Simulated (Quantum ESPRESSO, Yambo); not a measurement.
# Excitons of BiP (buckled honeycomb monolayer) on ever denser meshes, part 3 of 4

Aim: the absorption spectrum of BiP (buckled honeycomb monolayer) with electron-hole interaction, and what each part of the kernel does.

Quantum ESPRESSO 7.5 and Yambo 5.3.0; PBE and many-body steps on it, plane waves. Known limits of the many-body steps: not at the basis limit; bindings not settled in the k mesh.

So far. Step 9 (Finite momentum (q 3)): The lowest state lies at 1.241 eV.

### 11. One G vector in the direct term

Level of this step: Bethe-Salpeter equation on PBE with a scissors shift with spin-orbit coupling, plane waves, norm-conserving pseudopotentials (Yambo).

Contents of bse8.in:

```
optics
bss
bse
em1s
dipoles
rim_cut
rim_w
RandQpts= 3000000
RandGvec= 100 RL
CUTGeo= "slab z"
RandGvecW= 9 RL
Chimod= "HARTREE"
BSKmod= "SEX"
BSEmod= "resonant"
BSSmod= "d"
BSENGexx= 30 Ry
BSENGBlk= 1 RL
% BSEQptR
 1 | 1 |
%
% BSEBands
 25 | 32 |
%
% BEnRange
 0 | 5 | eV
%
% BDmRange
 0.1 | 0.1 | eV
%
BEnSteps= 101
% BLongDir
 1 | 0 | 0 |
%
% BndsRnXs
 1 | 76 |
%
NGsBlkXs= 5.5 Ry
% LongDrXs
 1 | 1 | 0 |
%
% KfnQP_E
 0.912 | 1.0 | 1.0 |
%
WRbsWF
```

Run with:

```console
OMP_NUM_THREADS=1 mpirun -n 4 yambo -F bse8.in -J bse8,bse2_W -C bse8 > bse8.log
```

What it wrote:

```text
 Yambo, version 5.3.0

 [02] CORE Variables Setup
 =========================

  [... cell, symmetries and grids as in the set-up ...]

  [02.05] Energies & Occupations
  ==============================

  [X] === General ===
  [X] Electronic Temperature                        :  0.000000  0.000000 [eV K]
  [X] Bosonic    Temperature                        :  0.000000  0.000000 [eV K]
  [X] Finite Temperature mode                       : no
  [X] El. density                                   :  0.15277E+24 [cm-3]
  [X] Fermi Level                                   : -0.688229 [eV]

  [X] === Gaps and Widths ===
  [X] Conduction Band Min                           :  1.193751 [eV]
  [X] Valence Band Max                              :  0.000000 [eV]
  [X] Filled Bands                                  :  28
  [X] Empty Bands                                   :   29  132
  [X] Direct Gap                                    :  1.205511 [eV]
  [X] Direct Gap localized at k                     :  1
  [X] Indirect Gap                                  :  1.193751 [eV]
  [X] Indirect Gap between kpts                     :  1  3
  [X] Last valence band width                       :  1.579599 [eV]
  [X] 1st conduction band width                     :  0.789636 [eV]

 [03] Transferred momenta grid and indexing
 ==========================================

 IBZ Q-points                                      :   7
 BZ  Q-points                                      :   36

 K/Q-points units:
 rlu = crystal or reduced units; cc = cartesian coordinates; iku = interal k-units

 Q [1]          [rlu]:  0.000000  0.000000  0.000000
 Q [2]          [rlu]:  0.21160E-17  0.16667       0.0000
 Q [3]          [rlu]:  0.42320E-17  0.33333       0.0000
[...]
[K+QP] === Gaps and Widths ===
  [K+QP] Conduction Band Min                        :  2.105751 [eV]
  [K+QP] Valence Band Max                           :  0.000000 [eV]
  [K+QP] Filled Bands                               :  28
  [K+QP] Empty Bands                                :   29  132
  [K+QP] Direct Gap                                 :  2.117511 [eV]
  [K+QP] Direct Gap localized at k                  :  1
  [K+QP] Indirect Gap                               :  2.105751 [eV]
  [K+QP] Indirect Gap between kpts                  :  1  3
  [K+QP] Last valence band width                    :  1.579599 [eV]
  [K+QP] 1st conduction band width                  :  0.789636 [eV]

  [coarse-grid] Minimum Bare Gap        [ev]:  1.193751
  [coarse-grid] Minimum Gap Correction  [ev]:  0.912000

  Eqp @ K [1]
  -152.1905 -152.1905 -108.7780 -108.7780  -84.1599  -84.1599  -84.1267  -84.1267
  -23.82223 -23.82223 -23.76678 -23.76678 -20.86701 -20.86701 -20.80122 -20.80122
  -20.78582 -20.78582 -12.62610 -12.62610  -7.07806  -7.07806  -1.03496  -1.03496
[...]
Eqp @ K [2]
[...]
Eqp @ K [3]
[...]
Eqp @ K [4]
[...]
Eqp @ K [5]
[...]
Eqp @ K [6]
[...]
Eqp @ K [7]
[...]
8.92195   9.14549   9.45733   9.49519   9.82980   9.88859  10.23021  10.31096
   10.33614  10.42872  10.46340  10.47797  10.47809  10.51905  12.24614  12.24778

 [07] Dipoles
 ============

  [07.01] Setup: observables and procedures
  =========================================

  [WARNING] [r,Vnl^pseudo] included in position and velocity dipoles.

  [WARNING] In case H contains other non local terms, these are neglected

 [08] Static Dielectric Matrix
 =============================

    [09.01.05.03] Main kernel loop
    ==============================

    [09.01.05.04] Wave-Function Phases
    ==================================

    [BSE] WF phases found       :  67.85714 [o/o]

   [09.01.06] BSE solver(s) @q1
   ============================

   [09.01.07] Diago Solver @q1
   ===========================

 [12] Game Over & Game summary
```

The run ended normally, though the input holds a fault or crude settings.

The fault put into this input: one G vector in the direct term.

### 12. Empty states on the mesh, 9×9×1 mesh, 54 bands

This step: Quantum ESPRESSO 7.5; DFT, PBE with spin-orbit coupling, plane waves, norm-conserving pseudopotentials.

Contents of pw.in:

```
&control
  calculation = 'nscf'
  prefix = 'x'
  outdir = 'o'
  pseudo_dir = 'pseudo'
/
&system
  ibrav = 0
  nat = 2
  ntyp = 2
  ecutwfc = 76.0
  nbnd = 54
  force_symmorphic = .true.
  noncolin = .true.
  lspinorb = .true.
/
&electrons
  conv_thr = 1e-9
  electron_maxstep = 80
  diago_full_acc = .true.
  diago_thr_init = 5e-6
/
ATOMIC_SPECIES
  P 30.974 P.upf
  Bi 208.98 Bi.upf
CELL_PARAMETERS angstrom
  3.8880174060 -0.0000000000 0.0000000000
  -1.9440087030 3.3671218440 0.0000000000
  0.0000000000 0.0000000000 14.0000000000
ATOMIC_POSITIONS crystal
  P 0.3333333333 0.6666666667 0.4472478389
  Bi 0.6666666667 0.3333333333 0.5527521611
K_POINTS automatic
  9 9 1 0 0 0
```

Run with:

```console
OMP_NUM_THREADS=1 mpirun -n 4 pw.x -nk 4 -in pw.in > pw.out
```

What it wrote:

```text
[banner, memory and clock lines left out]
Program PWSCF v.7.5 starts

     Atomic positions and unit cell read from directory:
     o/x.save/

     Message from routine setup:
     using ibrav=0 with symmetry is DISCOURAGED, use correct ibrav instead

     G-vector sticks info

     bravais-lattice index     =            0
     lattice parameter (alat)  =       7.3473  a.u.
     unit-cell volume          =    1236.8347 (a.u.)^3
     number of atoms/cell      =            2
     number of atomic types    =            2
     number of electrons       =        28.00
[...]
8.7396   8.8997  10.0859  10.1698  10.7051  10.8206

          k = 0.0000 0.2566 0.0000 ( 13822 PWs)   bands (ev):

  -152.8787-152.8787-109.4663-109.4663 -84.8482 -84.8482 -84.8149 -84.8149
[...]
3.3132   3.5419   4.3768   4.3957   4.8493   4.8609   6.0295   6.1083
     6.8777   6.9248   7.7555   7.7818   7.9014   7.9816   8.4627   8.5168
     9.0501   9.0541  10.1354  10.1545  11.2498  11.2817

          k = 0.0000 0.3849 0.0000 ( 13828 PWs)   bands (ev):

     [... further k-points ...]

     highest occupied, lowest unoccupied level (ev):    -0.6882    0.5055

     XML data file, pseudopotentials, collected wavefunctions
```

Run time: 40 s. Hardware: 4 MPI ranks; peak memory 0.92 GiB.

This step gave:

- gap: 1.194 eV
- k of the valence top: 0, 0, 0
- k of the conduction bottom: 0, 0.3333, 0
- least direct gap: 1.206 eV
- k points computed: 12
- lowest point of the top converged band, above the valence top: 9.607 eV

On this mesh the gap is 1.194 eV.

### 13. Conversion and set-up

This step: Yambo 5.3.0; conversion and set-up on PBE with spin-orbit coupling, plane waves, norm-conserving pseudopotentials.

Run with:

```console
(cd o/x.save; p2y > p2y.log; mv SAVE ../..); yambo > setup.log
```

What it wrote:

```text
 Yambo, version 5.3.0

 [02] CORE Variables Setup
 =========================

  [02.01] Unit cells
  ==================

  Cell kind             :  HCP
  Atoms in the cell     :  P  Bi
  number of P  atoms    :  1
  number of Bi atoms    :  1

  List of atomic masses
  Mass of P     :  30.97400
  Mass of Bi    :  208.9800

  List of atomic coordinates    : [cc]
  P1       : -0.36736E-09   4.2420       11.832      order 1
  Bi1       :   3.67364   2.12098  14.62370  order 2

  Alat factors          :   7.34729   6.36294  26.45617 [a.u.]
[...]
K/Q-points units:
 rlu = crystal or reduced units; cc = cartesian coordinates; iku = interal k-units

 Q [ 1]         [rlu]:  0.000000  0.000000  0.000000
 Q [ 2]         [rlu]:  0.14107E-17  0.11111       0.0000
 Q [ 3]         [rlu]:  0.28213E-17  0.22222       0.0000
[...]
Q [ 8]         [rlu]:  0.111111  0.333333  0.000000
 Q [ 9]         [rlu]:  0.111111  0.444444  0.000000
 Q [10]         [rlu]:  0.222222  0.222222  0.000000
 Q [11]         [rlu]:  0.222222  0.333333  0.000000
 Q [12]         [rlu]:  0.333333  0.333333  0.000000

  [03.01] X indexes
  =================

   [03.01.01] Sigma indexes
   ========================

 [06] Game Over & Game summary
```

### 14. k mesh (9×9×1)

This step: Bethe-Salpeter equation on PBE with a scissors shift with spin-orbit coupling, plane waves, norm-conserving pseudopotentials.

Contents of bse9.in:

```
optics
bss
bse
em1s
dipoles
rim_cut
rim_w
RandQpts= 3000000
RandGvec= 100 RL
CUTGeo= "slab z"
RandGvecW= 9 RL
Chimod= "HARTREE"
BSKmod= "SEX"
BSEmod= "resonant"
BSSmod= "d"
BSENGexx= 30 Ry
BSENGBlk= 4 Ry
% BSEQptR
 1 | 1 |
%
% BSEBands
 23 | 34 |
%
% BEnRange
 0 | 6 | eV
%
% BDmRange
 0.1 | 0.1 | eV
%
BEnSteps= 121
% BLongDir
 1 | 0 | 0 |
%
% BndsRnXs
 1 | 54 |
%
NGsBlkXs= 4 Ry
% LongDrXs
 1 | 1 | 0 |
%
% KfnQP_E
 0.912 | 1.0 | 1.0 |
%
WRbsWF
```

Run with:

```console
OMP_NUM_THREADS=1 mpirun -n 4 yambo -F bse9.in -J bse9 -C bse9 > bse9.log
```

What it wrote:

```text
 Yambo, version 5.3.0

 [02] CORE Variables Setup
 =========================

  [... cell, symmetries and grids as in the set-up ...]

  [02.05] Energies & Occupations
  ==============================

  [X] === General ===
  [X] Electronic Temperature                        :  0.000000  0.000000 [eV K]
  [X] Bosonic    Temperature                        :  0.000000  0.000000 [eV K]
  [X] Finite Temperature mode                       : no
  [X] El. density                                   :  0.15277E+24 [cm-3]
[...]
< -Wc [G = 5,G`=0] > 0.126546E-4  0.00000 * < -Wc [G = 6,G`=0] > 0.272168E-4  0.00000
     < -Wc [G = 7,G`=0] > 0.272215E-4  0.00000 * < -Wc [G = 8,G`=0] >-0.397398E-5  0.00000
     < -Wc [G = 9,G`=0] >-0.397420E-5  0.00000

    [09.01.05.04] Screened interaction header I/O
    =============================================

    [09.01.05.05] Main kernel loop
    ==============================

    [09.01.05.06] Wave-Function Phases
    ==================================

    [BSE] WF phases found       :  83.10185 [o/o]

   [09.01.06] BSE solver(s) @q1
   ============================

   [09.01.07] Diago Solver @q1
   ===========================

 [12] Game Over & Game summary
```

Numbers from this step:

* transitions in the window: 2916
* direct gap of the transition levels: 2.118 eV
* lowest state: 1.381 eV
* first strong exciton (over a fiftieth of the strongest listed): 1.381 eV
* binding of the lowest state below the direct gap: 0.7367 eV

The lowest state lies at 1.381 eV, 0.737 eV under the direct gap.

Sheet polarisability (bohr); field along x; broadening 0.1 eV; transition window only. Limits: finite bands, cutoff and mesh; exciton not shown settled in the k mesh. Im polarisability of the sheet against photon energy; read off at these points:

| photon energy (eV) | BSE | no electron-hole interaction |
| --- | --- | --- |
| 0.00 | 0.273 | 0.124 |
| 0.15 | 0.319 | 0.137 |
| 0.30 | 0.380 | 0.152 |
| 0.50 | 0.499 | 0.176 |
| 0.65 | 0.637 | 0.200 |
| 0.80 | 0.858 | 0.229 |
| 0.95 | 1.26 | 0.266 |
| 1.15 | 2.81 | 0.334 |
| 1.30 | 8.21 | 0.411 |
| 1.40 | 13.7 | 0.481 |
| 1.45 | 12.2 | 0.526 |
| 1.60 | 12.9 | 0.720 |
| 1.80 | 14.1 | 1.34 |
| 1.95 | 16.8 | 3.04 |
| 2.10 | 12.6 | 9.59 |
| 2.25 | 18.6 | 6.11 |
| 2.35 | 19.4 | 5.70 |
| 2.45 | 15.7 | 4.23 |
| 2.60 | 14.0 | 6.52 |
| 2.75 | 23.3 | 11.7 |
| 2.80 | 26.7 | 12.4 |
| 2.90 | 21.4 | 18.3 |
| 3.10 | 14.0 | 12.8 |
| 3.25 | 10.8 | 11.1 |
| 3.40 | 12.4 | 10.5 |
| 3.45 | 13.8 | 12.7 |
| 3.55 | 12.6 | 20.1 |
| 3.75 | 6.94 | 17.8 |
| 3.90 | 8.47 | 16.2 |
| 4.05 | 7.54 | 12.6 |
| 4.20 | 8.34 | 15.1 |
| 4.40 | 6.65 | 12.4 |
| 4.55 | 5.79 | 8.67 |
| 4.70 | 5.43 | 10.9 |
| 4.85 | 4.80 | 9.95 |
| 5.05 | 5.25 | 10.4 |
| 5.20 | 5.03 | 9.81 |
| 5.35 | 3.28 | 8.06 |
| 5.50 | 2.80 | 6.70 |
| 5.70 | 2.54 | 5.45 |
| 5.85 | 2.31 | 6.42 |
| 6.00 | 1.83 | 6.18 |

The window of bands is narrower than in the first exciton run, so this row is not like for like with it.

### 15. Empty states on the mesh, 12×12×1 mesh, 54 bands

This step: Quantum ESPRESSO 7.5; DFT, PBE with spin-orbit coupling, plane waves, norm-conserving pseudopotentials.

Edit pw.in of step 12 so:

```diff
@@ -33,2 +33,2 @@
 K_POINTS automatic
-  9 9 1 0 0 0
+  12 12 1 0 0 0
```

Run with:

```console
OMP_NUM_THREADS=1 mpirun -n 4 pw.x -nk 4 -in pw.in > pw.out
```

What it wrote:

```text
[banner, memory and clock lines left out]
Program PWSCF v.7.5 starts

     Atomic positions and unit cell read from directory:
     o/x.save/

     Message from routine setup:
     using ibrav=0 with symmetry is DISCOURAGED, use correct ibrav instead

     G-vector sticks info

     bravais-lattice index     =            0
     lattice parameter (alat)  =       7.3473  a.u.
     unit-cell volume          =    1236.8347 (a.u.)^3
     number of atoms/cell      =            2
     number of atomic types    =            2
     number of electrons       =        28.00
[...]
8.9278   9.0903   9.8993   9.9820  10.6031  10.7193

          k = 0.0000 0.1925 0.0000 ( 13823 PWs)   bands (ev):

  -152.8787-152.8787-109.4663-109.4663 -84.8481 -84.8481 -84.8149 -84.8149
[...]
3.2657   3.4240   4.1256   4.1508   4.6187   4.6361   5.9915   6.0063
     6.9180   6.9610   7.5910   7.5982   8.0599   8.1378   8.2778   8.3331
     8.9670   9.0478  10.0653  10.1447  10.9515  11.0045

          k = 0.0000 0.2887 0.0000 ( 13804 PWs)   bands (ev):

     [... further k-points ...]

     highest occupied, lowest unoccupied level (ev):    -0.6882    0.5055

     XML data file, pseudopotentials, collected wavefunctions
```

Wall time 65 s (4 MPI ranks); peak memory 0.92 GiB; 4.3 min of CPU time.

This step gave:

```yaml
gap: 1.194 eV
k_of_the_valence_top: 0, 0, 0
k_of_the_conduction_bottom: 0, 0.3333, 0
least_direct_gap: 1.206 eV
k_points_computed: 19
lowest_point_of_the_top_converged_band_above_the_valence_top: 9.607 eV
```

On this mesh the gap is 1.194 eV.

### 16. Conversion and set-up

This step: Yambo 5.3.0; conversion and set-up on PBE with spin-orbit coupling, plane waves, norm-conserving pseudopotentials.

Run with:

```console
(cd o/x.save; p2y > p2y.log; mv SAVE ../..); yambo > setup.log
```

What it wrote:

```text
 Yambo, version 5.3.0

 [02] CORE Variables Setup
 =========================

  [02.01] Unit cells
  ==================

  Cell kind             :  HCP
  Atoms in the cell     :  P  Bi
  number of P  atoms    :  1
  number of Bi atoms    :  1

  List of atomic masses
  Mass of P     :  30.97400
  Mass of Bi    :  208.9800

  List of atomic coordinates    : [cc]
  P1       : -0.36736E-09   4.2420       11.832      order 1
  Bi1       :   3.67364   2.12098  14.62370  order 2

  Alat factors          :   7.34729   6.36294  26.45617 [a.u.]
[...]
rlu = crystal or reduced units; cc = cartesian coordinates; iku = interal k-units

 Q [ 1]         [rlu]:  0.000000  0.000000  0.000000
 Q [ 2]         [rlu]:  0.10580E-17  0.83333E-01   0.0000
 Q [ 3]         [rlu]:  0.21160E-17  0.16667       0.0000
[...]
Q [ 8]         [rlu]:  0.083333  0.083333  0.000000
 Q [ 9]         [rlu]:  0.083333  0.166667  0.000000
 Q [10]         [rlu]:  0.083333  0.250000  0.000000
     [... 7 further rows ...]
 Q [18]         [rlu]:  0.250000  0.333333  0.000000
 Q [19]         [rlu]:  0.333333  0.333333  0.000000

  [03.01] X indexes
  =================

   [03.01.01] Sigma indexes
   ========================

 [06] Game Over & Game summary
```

(Continued in part 4 of 4.)

[Paths, hosts, dates, memory and timing lines, banners, echoed tables and standing remarks are left out of the program output.]

[Logs are printed without paths, hosts, clocks, repeated set-up lines and the standing remarks that a program may print on its own settings, such as how far it seeks lower states.]

[Runs of the session that timed out or met a known fault of the program may be left out.]

[Hosts, paths, dates, database ids (printed as entryN), source tags and the programs' standing remarks are cut or masked in the printed files.]
